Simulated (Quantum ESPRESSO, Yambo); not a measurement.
An input for Yambo 5.3.0 (WS2 (2H monolayer)):

```
optics
bss
bse
em1s
dipoles
rim_cut
rim_w
RandQpts= 3000000
RandGvec= 100 RL
CUTGeo= "slab z"
RandGvecW= 9 RL
Chimod= "HARTREE"
BSKmod= "SEX"
BSEmod= "resonant"
BSSmod= "h"
BSENGexx= 20 Ry
BSENGBlk= 4 Ry
% BSEQptR
 1 | 1 |
%
% BSEBands
 10 | 17 |
%
% BEnRange
 0 | 8 | eV
%
% BDmRange
 0.1 | 0.1 | eV
%
BEnSteps= 161
% BLongDir
 1 | 0 | 0 |
%
% BndsRnXs
 5 | 29 |
%
NGsBlkXs= 4 Ry
% LongDrXs
 1 | 1 | 0 |
%
% KfnQP_E
 1.045 | 1.0 | 1.0 |
%
BSHayTrs= -0.02
FFTGvecs= 30 Ry
```

```sh
OMP_NUM_THREADS=2 mpirun -n 4 yambo -F bse16.in -J bse16,bse14_W -C bse16 > bse16.log
```

The stored states that it reads are on a 27×27×1 mesh. The cell holds 3 atoms: 1 W and 2 S. Cell: a = 3.187 Å, b = 3.187 Å, c = 16.000 Å, α = 90.0°, β = 90.0°, γ = 120.0°. Vacuum lies along c.

How long will it take on 4 MPI ranks of Arm Neoverse V2, shared host, and how much memory?

It took 3.8 min; on shared hardware allow 1.9 min to 7.7 min. Peak host memory was 3.5 GiB.

The kernel grows as the square of the matrix size, and full diagonalisation as its cube.

[Paths, hosts, dates, memory and timing lines, banners, echoed tables and standing remarks are left out of the program output.]

[Logs are printed without paths, hosts, clocks, repeated set-up lines and the standing remarks that a program may print on its own settings, such as how far it seeks lower states.]

[Runs of the session that timed out or met a known fault of the program may be left out.]

[Hosts, paths, dates, database ids (printed as entryN), source tags and the programs' standing remarks are cut or masked in the printed files.]

[This study's Quantum ESPRESSO runs used version 7.5.]
